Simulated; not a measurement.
**Arsenene bilayer (AA) in a perpendicular field**

Aim: how the arsenene bilayer (AA) screens a field along its normal, and what the field does to its bands. A positive field points along +c.

Program: an electronic-structure code. Level of theory: plane-wave DFT, PBE-D3(BJ), built-in PAW, in the first sound run; inputs show where later runs differ. Results are calculated unless marked as measured.

### Step 1. The structure

The cell holds 4 atoms: 4 As. Its edges and angles: a = 3.610 Å, b = 3.610 Å, c = 23.800 Å, α = 90.0°, β = 90.0°, γ = 120.0°. Regions: layer 1: arsenene, 2 atoms (2 As); layer 2: arsenene, 2 atoms (2 As). Vacuum lies along c.

### Step 2. Relaxing the slab

The starting cell is a guess, so the in-plane lattice and the atoms are relaxed first, with the slab cut off from its images along the normal. The program lengthens the vector along the normal by itself, so c and the volume that it reports differ from the typed ones.

Contents of input.yaml:

```yaml
crystal:
  lattice:
    - [3.61, 0.0, 0.0]
    - [-1.805, 3.1263517077, 0.0]
    - [0.0, 0.0, 23.8]
  atoms:
    - { symbol: As, position: [0.6666666667, 0.3333333333, 0.3781512605] }
    - { symbol: As, position: [0.3333333333, 0.6666666667, 0.4369747899] }
    - { symbol: As, position: [0.6666666667, 0.3333333333, 0.5630252101] }
    - { symbol: As, position: [0.3333333333, 0.6666666667, 0.6218487395] }
  periodic: [true, true, false]
kpoints:
  mp_grid: { grid: [12, 12, 1] }
hamiltonian:
  xc: pbe
  dispersion: d3bj
scf:
  occupations: { method: fermi_dirac, width: 0.05 }
  convergence: { dr2_threshold: 1.0e-09 }
relax:
  f_tol: 0.004
  max_steps: 90
  cell: {}
output:
  write_potential: true
  write_density: true
  volumetric_format: npy
```

On the command line:

```console
dft run input.yaml --threads 4 --pin off --max-ram 6144MiB --backend cpu --events-out ev --progress --plain --runs-dir out
```

Numbers of over 12 decimals in the logs are rounded to 6 here.

What it wrote:

```text
Warning: crystal.periodic: the lattice vector that does not repeat stood 0.000° off the slab's normal, 23.800 Å along it as the deck builds it. The run solves the slab on a vector along the normal, 35.400 Å long, with every atom where it was (on the deck's vector they left 18.00 Å outside them, and the widest stretch free of ions among them is 3.00 Å). A fractional position that the run reports is one of the run's ce [...]
Warning: relax.cell: scf.convergence.dr2_threshold = 1e-9 eV is looser than the 1.60230732251e-10 eV advised for a relaxation that steers and ends on the stress (1e-10 eV for each atom of the cell: 4, times the square of relax.cell.stress_2d_tol = 0.05 N/m over 15.8 Å (the atoms' height at the walk's start and 5 Å past either face), 3.165e-2 GPa, over a crystal's default 0.05). What an SCF threshold leaves in a stress goes as its square root, and in the free energy as the threshold itself, and one threshold admits the most on a small cell: [figures from the program's tests cut] Set scf.convergence.dr2_threshold to 1.60230732251e-10 eV or tighter. [rest of the remark cut]
crystal.periodic: the lattice vector that does not repeat stood 0.000° off the slab's normal, 23.800 Å along it as the deck builds it. The run solves the slab on a vector along the normal, 35.400 Å long, with every atom where it was (on the deck's vector they left 18.00 Å outside them, and the widest stretch free of ions among them is 3.00 Å). A fractional position that the run reports is one of the run's cell, which [...]
Engine: dft, aarch64-unknown-linux-gnu
Pseudopotentials: kind: paw
Pseudopotential: As, paw, valence charge 15, recommended cutoff 420 eV (normal), As.paw
Functional definition: PBE
  parameter kappa = 0.804
  parameter beta = 0.066725
  exchange = pbe_x(kappa = kappa, mu = beta*pi^2/3)
  correlation = pbe_c(beta = beta)
Crystal: 4 atoms, lattice volume = 399.529 Å³
Basis set: ecut = 420 eV, 7727 PW (Γ), exchange–correlation on 50×50×480 points (8 copies of the dense FFT grid, shifted against one another)
Bands: 36, of which v1, the nominal top of the filled ones, is band 30 counted from 1 (29 counted from 0)
Symmetry: 12 space group operations
Space group: P-3m1 (ITA 164), of the structure as read, at distance tolerance 7.4e-5 Å
k-points: 19 of 144
Non-local potential: As, projectors of the file, l = 0: 2, l = 1: 2, l = 2: 3, l = 3: 1
PAW form: soft (Blöchl's): semilocal exchange-correlation on the pseudo side does not see the compensation charge
PAW one-centre angular grid: As, 590 points (default); XC on 64 Gauss nodes
Initial density: superposition of atomic densities (neutral atoms: chi_scale 0, normalization atom), corrected by the library's trained network
Initial wavefunctions: pseudopotential atomic-orbital guess
Functional: x = pbe(κ = 0.804, μ = 0.219515), c = pbe(β = 0.066725)
SCF iter   1: F=—  HF=-19425.615649 eV  |F-HF|=—  |Δ(HF+E_count)|=         —  Δρ=8.03e-4  dr2=7.04e-3  ethr=1.77e-3  ⟨swp⟩=10.9  Hψ=3558  notcnv=0
preconditioner: auto → Resta (q_TF=auto, 1.989 Å⁻¹)  ε∞=1.9  [insulator: Δε(μ)=0.717 eV  Ē_g=8.764 eV  σ=0.050 eV  W_gap=1.00  n_scr=22 (ndim 8)  ℏωp=8.3 eV  f_vac=0.731  D(μ)=0.00/eV (n_scr^D=0)  ε∞_Penn≈1.9  vacuum switching on, ρ_ref=5.6e-3 e/Å³]
SCF iter   2: F=—  HF=-19425.613733 eV  |F-HF|=—  |Δ(HF+E_count)|=   1.92e-3  Δρ=6.67e-4  dr2=6.33e-3  ethr=1.17e-5  ⟨swp⟩=3.1  Hψ=1643  notcnv=0  defer=17
SCF iter   3: F=—  HF=-19425.613343 eV  |F-HF|=—  |Δ(HF+E_count)|=   3.90e-4  Δρ=3.52e-4  dr2=1.81e-3  ethr=1.06e-5  ⟨swp⟩=2.5  Hψ=849  notcnv=0  defer=17
SCF iter   4: F=—  HF=-19425.613427 eV  |F-HF|=—  |Δ(HF+E_count)|=   8.38e-5  Δρ=1.50e-4  dr2=1.85e-4  ethr=3.01e-6  ⟨swp⟩=3.2  Hψ=1021  notcnv=0  defer=17
SCF iter   5: F=—  HF=-19425.613477 eV  |F-HF|=—  |Δ(HF+E_count)|=   4.99e-5  Δρ=5.85e-5  dr2=1.86e-5  ethr=3.08e-7  ⟨swp⟩=2.6  Hψ=854  notcnv=0  defer=17
SCF iter   6: F=—  HF=-19425.613496 eV  |F-HF|=—  |Δ(HF+E_count)|=   1.94e-5  Δρ=1.31e-5  dr2=6.93e-7  ethr=3.10e-8  ⟨swp⟩=3.0  Hψ=1411  notcnv=0  defer=17
SCF iter   7: F=—  HF=-19425.613516 eV  |F-HF|=—  |Δ(HF+E_count)|=   1.95e-5  Δρ=3.49e-6  dr2=5.19e-8  ethr=1.16e-9  ⟨swp⟩=3.0  Hψ=1442  notcnv=0  defer=17
SCF iter   8: F=—  HF=-19425.613516 eV  |F-HF|=—  |Δ(HF+E_count)|=   1.85e-8  Δρ=8.01e-7  dr2=6.20e-9  ethr=8.65e-11  ⟨swp⟩=3.0  Hψ=1451  notcnv=0  defer=17
SCF iter   9: F=-19425.613516 eV  HF=-19425.613516 eV  |F-HF|=1.07e-9  |Δ(HF+E_count)|=   1.66e-9  Δρ=4.19e-7  dr2=4.61e-10  ethr=1.67e-12  ⟨swp⟩=10.3  Hψ=4699  notcnv=0
SCF 1 converged in 9 iterations: F = -19425.613516 eV  dr2 = 4.61e-10
  greatest PAW one-centre occupation: 0.999 electrons in one spin orbital (limit 2), on the As atom at site 2 (counted from 0), in its partial waves of l = 2
relax step   1: F+E_penalty+E_count = -19425.61351598 eV  Δ(F+E_penalty+E_count) = +0.000e0 eV  max|allowed force component| = 1.665e-1 eV/Å  Δτ_max = 0.0000 Å  P = -1.251 N/m  Ω = 399.529 Å³  fix = [c, alpha, beta]  reactions: c -0.000 N/m  (9 SCF iters, accepted)
Crystal: 4 atoms, lattice volume = 393.884 Å³
Basis set: ecut = 420 eV, 7565 PW (Γ), exchange–correlation on 50×50×480 points (8 copies of the dense FFT grid, shifted against one another)
Initial density: handed on by an earlier stage of this run
Initial wavefunctions: those handed on with the density
iter 1 solved again at ethr=2.47e-5 eV; its pass at ethr=3.10e-3 eV (dr2=1.48e-2 eV) is discarded
SCF iter   1: F=—  HF=-19425.614002 eV  |F-HF|=—  |Δ(HF+E_count)|=         —  Δρ=3.19e-3  dr2=1.55e-2  ethr=2.47e-5  ⟨swp⟩=2.0  Hψ=4048  notcnv=0
preconditioner: auto → Resta (q_TF=auto, 1.994 Å⁻¹)  ε∞=1.9  [insulator: Δε(μ)=0.566 eV  Ē_g=8.896 eV  σ=0.050 eV  W_gap=0.99  n_scr=22 (ndim 8)  ℏωp=8.4 eV  f_vac=0.735  D(μ)=0.02/eV (n_scr^D=0)  ε∞_Penn≈1.9  vacuum switching on, ρ_ref=5.7e-3 e/Å³]
SCF iter   2: F=—  HF=-19425.615384 eV  |F-HF|=—  |Δ(HF+E_count)|=   1.38e-3  Δρ=1.64e-3  dr2=5.44e-3  ethr=2.47e-5  ⟨swp⟩=1.9  Hψ=809  notcnv=0
SCF iter   3: F=—  HF=-19425.616967 eV  |F-HF|=—  |Δ(HF+E_count)|=   1.58e-3  Δρ=8.57e-4  dr2=9.93e-3  ethr=9.06e-6  ⟨swp⟩=3.0  Hψ=1052  notcnv=0
SCF iter   4: F=—  HF=-19425.616110 eV  |F-HF|=—  |Δ(HF+E_count)|=   8.57e-4  Δρ=1.03e-4  dr2=4.71e-5  ethr=9.06e-6  ⟨swp⟩=2.1  Hψ=892  notcnv=0
SCF iter   5: F=—  HF=-19425.616107 eV  |F-HF|=—  |Δ(HF+E_count)|=   2.57e-6  Δρ=3.28e-5  dr2=6.36e-6  ethr=7.86e-8  ⟨swp⟩=4.1  Hψ=1583  notcnv=0
SCF iter   6: F=—  HF=-19425.616107 eV  |F-HF|=—  |Δ(HF+E_count)|=   5.10e-8  Δρ=7.63e-6  dr2=2.70e-7  ethr=1.06e-8  ⟨swp⟩=2.9  Hψ=1371  notcnv=0
[...]
Crystal: 4 atoms, lattice volume = 394.190 Å³
iter 1 solved again at ethr=1.78e-5 eV; its pass at ethr=3.10e-3 eV (dr2=1.07e-2 eV) is discarded
SCF iter   1: F=—  HF=-19425.620298 eV  |F-HF|=—  |Δ(HF+E_count)|=         —  Δρ=2.64e-3  dr2=1.03e-2  ethr=1.78e-5  ⟨swp⟩=2.1  Hψ=3552  notcnv=0
preconditioner: auto → Resta (q_TF=auto, 1.994 Å⁻¹)  ε∞=1.9  [insulator: Δε(μ)=0.708 eV  Ē_g=8.861 eV  σ=0.050 eV  W_gap=1.00  n_scr=22 (ndim 8)  ℏωp=8.4 eV  f_vac=0.730  D(μ)=0.00/eV (n_scr^D=0)  ε∞_Penn≈1.9  vacuum switching on, ρ_ref=5.7e-3 e/Å³]
SCF iter   2: F=—  HF=-19425.621239 eV  |F-HF|=—  |Δ(HF+E_count)|=   9.41e-4  Δρ=1.36e-3  dr2=3.56e-3  ethr=1.72e-5  ⟨swp⟩=1.8  Hψ=774  notcnv=0
SCF iter   3: F=—  HF=-19425.622292 eV  |F-HF|=—  |Δ(HF+E_count)|=   1.05e-3  Δρ=6.96e-4  dr2=6.62e-3  ethr=5.93e-6  ⟨swp⟩=3.0  Hψ=1048  notcnv=0
SCF iter   4: F=—  HF=-19425.621733 eV  |F-HF|=—  |Δ(HF+E_count)|=   5.59e-4  Δρ=8.31e-5  dr2=3.93e-5  ethr=5.93e-6  ⟨swp⟩=2.1  Hψ=864  notcnv=0
SCF iter   5: F=—  HF=-19425.621726 eV  |F-HF|=—  |Δ(HF+E_count)|=   6.98e-6  Δρ=3.02e-5  dr2=6.53e-6  ethr=6.55e-8  ⟨swp⟩=3.6  Hψ=1436  notcnv=0
SCF iter   6: F=—  HF=-19425.621727 eV  |F-HF|=—  |Δ(HF+E_count)|=   1.36e-6  Δρ=8.05e-6  dr2=3.68e-7  ethr=1.09e-8  ⟨swp⟩=3.7  Hψ=1471  notcnv=0
SCF iter   7: F=—  HF=-19425.621746 eV  |F-HF|=—  |Δ(HF+E_count)|=   1.91e-5  Δρ=1.22e-6  dr2=7.18e-9  ethr=6.13e-10  ⟨swp⟩=2.9  Hψ=1412  notcnv=0
SCF iter   8: F=-19425.621746 eV  HF=-19425.621746 eV  |F-HF|=7.28e-12  |Δ(HF+E_count)|=   9.19e-9  Δρ=2.33e-7  dr2=2.83e-10  ethr=1.67e-12  ⟨swp⟩=11.4  Hψ=4887  notcnv=0
SCF 3 converged in 8 iterations: F = -19425.621746 eV  dr2 = 2.83e-10
relax step   3: F+E_penalty+E_count = -19425.62174643 eV  Δ(F+E_penalty+E_count) = -5.619e-3 eV  max|allowed force component| = 1.567e-2 eV/Å  Δτ_max = 0.0687 Å  P = -0.170 N/m  Ω = 394.190 Å³  energy of the carried Pulay correction = +1.626e-4 eV  fix = [c, alpha, beta]  reactions: c -0.000 N/m  (8 SCF iters, accepted)
[...]
relax step   4: F+E_penalty+E_count = -19425.62017058 eV  Δ(F+E_penalty+E_count) = +1.576e-3 eV  max|allowed force component| = 1.312e-1 eV/Å  Δτ_max = 0.0179 Å  P = +0.162 N/m  Ω = 390.752 Å³  energy of the carried Pulay correction = +2.685e-4 eV  fix = [c, alpha, beta]  (8 SCF iters, rejected (line search))
[...]
relax step   5: F+E_penalty+E_count = -19425.62205193 eV  Δ(F+E_penalty+E_count) = -3.055e-4 eV  max|allowed force component| = 6.574e-3 eV/Å  Δτ_max = 0.0083 Å  P = +0.031 N/m  Ω = 392.755 Å³  energy of the carried Pulay correction = +2.067e-4 eV  fix = [c, alpha, beta]  reactions: c +0.000 N/m  (8 SCF iters, accepted)
[...]
relax step   6: F+E_penalty+E_count = -19425.62205434 eV  Δ(F+E_penalty+E_count) = -2.414e-6 eV  max|allowed force component| = 1.919e-4 eV/Å  Δτ_max = 0.0008 Å  P = +0.001 N/m  Ω = 392.881 Å³  energy of the carried Pulay correction = +2.028e-4 eV  fix = [c, alpha, beta]  reactions: c +0.000 N/m  (5 SCF iters, accepted)
Basis set: ecut = 420 eV, 7529 PW (Γ), exchange–correlation on 48×48×480 points (8 copies of the dense FFT grid, shifted against one another)
Initial wavefunctions: pseudopotential atomic-orbital guess (no wavefunctions were taken with the density)
iter 1 solved again at ethr=9.16e-8 eV; its pass at ethr=3.10e-3 eV (dr2=5.49e-5 eV) is discarded
SCF iter   1: F=—  HF=-19425.621871 eV  |F-HF|=—  |Δ(HF+E_count)|=         —  Δρ=5.53e-6  dr2=3.81e-8  ethr=9.16e-8  ⟨swp⟩=6.1  Hψ=6212  notcnv=0
SCF iter   2: F=—  HF=-19425.621856 eV  |F-HF|=—  |Δ(HF+E_count)|=   1.46e-5  Δρ=3.25e-6  dr2=1.51e-8  ethr=6.35e-11  ⟨swp⟩=4.1  Hψ=1983  notcnv=0
SCF iter   3: F=—  HF=-19425.621856 eV  |F-HF|=—  |Δ(HF+E_count)|=   9.07e-9  Δρ=1.16e-6  dr2=1.77e-9  ethr=2.51e-11  ⟨swp⟩=2.0  Hψ=866  notcnv=0
SCF iter   4: F=—  HF=-19425.621856 eV  |F-HF|=—  |Δ(HF+E_count)|=   1.25e-9  Δρ=2.11e-7  dr2=1.24e-9  ethr=1.67e-12  ⟨swp⟩=13.8  Hψ=4933  notcnv=0
SCF iter   5: F=-19425.621856 eV  HF=-19425.621856 eV  |F-HF|=6.18e-11  |Δ(HF+E_count)|=  7.28e-12  Δρ=1.06e-7  dr2=4.11e-11  ethr=1.67e-12  ⟨swp⟩=8.3  Hψ=3383  notcnv=0
SCF 7 converged in 5 iterations: F = -19425.621856 eV  dr2 = 4.11e-11
relax step   7: F+E_penalty+E_count = -19425.62185597 eV  Δ(F+E_penalty+E_count) = +1.984e-4 eV  max|allowed force component| = 2.154e-4 eV/Å  Δτ_max = 0.0000 Å  P = -0.000 N/m  Ω = 392.881 Å³  fix = [c, alpha, beta]  reactions: c -0.000 N/m  stress off target by 1.85e-4 N/m on what of the cell is left free  SCF on the basis re-selected at this cell (its energy is not comparable with the rows above)  (5 SCF iters)
basis re-selected at this cell: Δ(F+E_penalty+E_count) = +1.984e-4 eV, ΔP = -0.001 N/m vs the last step (what re-selecting the basis moved, of the pressure what is left beyond the Pulay correction that the steps carried, after the strain that the cell walked since its last selection, with what the two solves' SCF thresholds leave and, on support functions, any second-order correction that the steps lacked; it is no measure of the basis error at this ecutwfc). The dense FFT grid was sized anew with the basis: this SCF ran on 24×24×240 points, the steps before it on 25×25×240, so part of this shift can come from that change (see relax.cell in the input reference). [rest of the remark cut]
SCF converged after 5 iterations
Free energy (F): -19425.621856 eV
Harris-Foulkes:  -19425.621856 eV  (|F-HF|=6.18e-11)
Internal energy: -19425.621784 eV  (E = F + TS)
E sigma→0 (E₀):  -19425.621820 eV
Entropy (-TS):   -0.000072 eV (-0.018 meV/atom)
Fermi energy:    -4.480452 eV
--- Per-component energies (eV) ---
  E_band       = -1831.000571
  E_kinetic    = 409.319196
  E_local      = -188118.923650  (includes V_loc(G=0)·N_el)
  E_nonlocal   = -2682.957836
  E_hartree    = 93972.423586
  E_xc         = -316.100872
  E_vxc        = -315.559350  (∫ρ·V_xc dr)
  E_paw        = -7338.182182  (= ΣΔE_a)
  E_vpaw       = 932.272950  (= ΣTr[D̂ρ^β])
  E_aug_tail   = 0.000027  (compensation charges beyond the density's cutoff)
  E_ewald      = 84649.928459
  E_disp       = -1.128512  (pairwise vdW)
  E_smearing   = -0.000072  (= −TS)
  E_closure    = 0.000000  (closes the sum)
  Σ components = -19425.621856   (vs F -19425.621856, Δ=0.00e0)
--- Forces (eV/Å), atoms counted from 1 ---
  atom   1  As     0.00000000     0.00000000    -0.00021545
  atom   2  As     0.00000000    -0.00000000     0.00007680
  atom   3  As     0.00000000     0.00000000    -0.00007680
  atom   4  As     0.00000000    -0.00000000     0.00021545
  max |Σ_I F_I| component: 2.71e-20 eV/Å
--- 2D stress c σ (N/m, compression-positive) ---
       -0.000185       0.000000      -0.000000
        0.000000      -0.000185      -0.000000
       -0.000000      -0.000000      -0.000000
  P = ½ c Tr σ = -0.0002 N/m
--- Band table (eV; the first three rows and the last of 19) ---
  k-point 0: bands = [... 26 lower, -5.4019, -5.2751, -5.2751, -5.0278, -3.4168, -2.6112, -1.8546, -1.8546, ... 2 higher]
  k-point 1: bands = [... 26 lower, -6.1314, -5.6185, -5.4834, -4.8581, -2.7631, -2.3806, -1.9682, -1.6756, ... 2 higher]
  k-point 2: bands = [... 26 lower, -6.3698, -6.0947, -5.9462, -4.9584, -3.2040, -2.7651, -1.3490, -1.3404, ... 2 higher]
  k-point 18: bands = [... 26 lower, -7.9193, -7.9193, -7.0072, -7.0072, -4.0333, -2.8722, -1.4367, -1.4367, ... 2 higher]
  the weakly bound empty levels are not read free of the cell's end (no_gap_told)
--- Relaxed structure (6 steps of the walk, 5 accepted, 1 SCFs on fresh bases) ---
  F+E_penalty+E_count = -19425.62185597 eV   max|allowed force component| = 2.154e-4 eV/Å   (the final SCF, on the basis selected at the relaxed cell)
  cell:  # Å, volume = 392.8814 Å³
    - [3.579841489661, 0, 0]
    - [-1.789921, 3.100234, 0]
    - [0, 0, 35.4000000004]
  atoms:
    - { symbol: As, position: [0.666667, 0.333333, 0.254505] }
    - { symbol: As, position: [0.333333, 0.666667, 0.293916] }
    - { symbol: As, position: [0.666667, 0.333333, 0.378400] }
    - { symbol: As, position: [0.333333, 0.666667, 0.417812] }
```

Elapsed: 29 s, on 4 threads of Arm Neoverse V2, shared host; peak memory 0.83 GiB.

Step by step:

| step | energy less that of the first step (eV) | largest force component (eV/Å) | volume (Å³) |
| --- | --- | --- | --- |
| 1 | 0.0000 | 0.1665 | 399.53 |
| 2 | -0.0026 | 0.0537 | 393.88 |
| 3 | -0.0082 | 0.0157 | 394.19 |
| 4 | -0.0067 | 0.1312 | 390.75 |
| 5 | -0.0085 | 0.0066 | 392.75 |
| 6 | -0.0085 | 0.0002 | 392.88 |
| 7* | -0.0083 | 0.0002 | 392.88 |

Relaxation steps marked * repeat the geometry before them on a plane-wave basis chosen anew for their cell, so energy and pressure can jump there. Relaxation step 4 was tried and not accepted.

The run keeps the 12 symmetry operations that it works with, so distortions that break them were not tested.

| cell as run | before | after | change |
| --- | --- | --- | --- |
| a (Å) | 3.610 | 3.580 | -0.8 % |
| b (Å) | 3.610 | 3.580 | -0.8 % |

Final coordinates:

```xyz
4
Lattice="3.5798 0.0000 0.0000 -1.7899 3.1002 0.0000 0.0000 0.0000 35.4000" Properties=species:S:1:pos:R:3
As    1.7899    1.0334    9.0095
As    0.0000    2.0668   10.4046
As    1.7899    1.0334   13.3954
As    0.0000    2.0668   14.7905
```

The lattice constant a goes from 3.610 to 3.580 Å.

[end of part 1 of 4]

[Logs are printed without paths, hosts, clocks, repeated set-up lines and the standing remarks that a program may print on its own settings, such as how far it seeks lower states.]

[Hosts, paths, dates, database ids (printed as entryN), source tags and the programs' standing remarks are cut or masked in the printed files.]

[Maps of the electrostatic potential energy from the program leave out the sawtooth potential of an applied field or a dipole correction, so their vacuum need not be flat; planar profiles and work functions include it.]
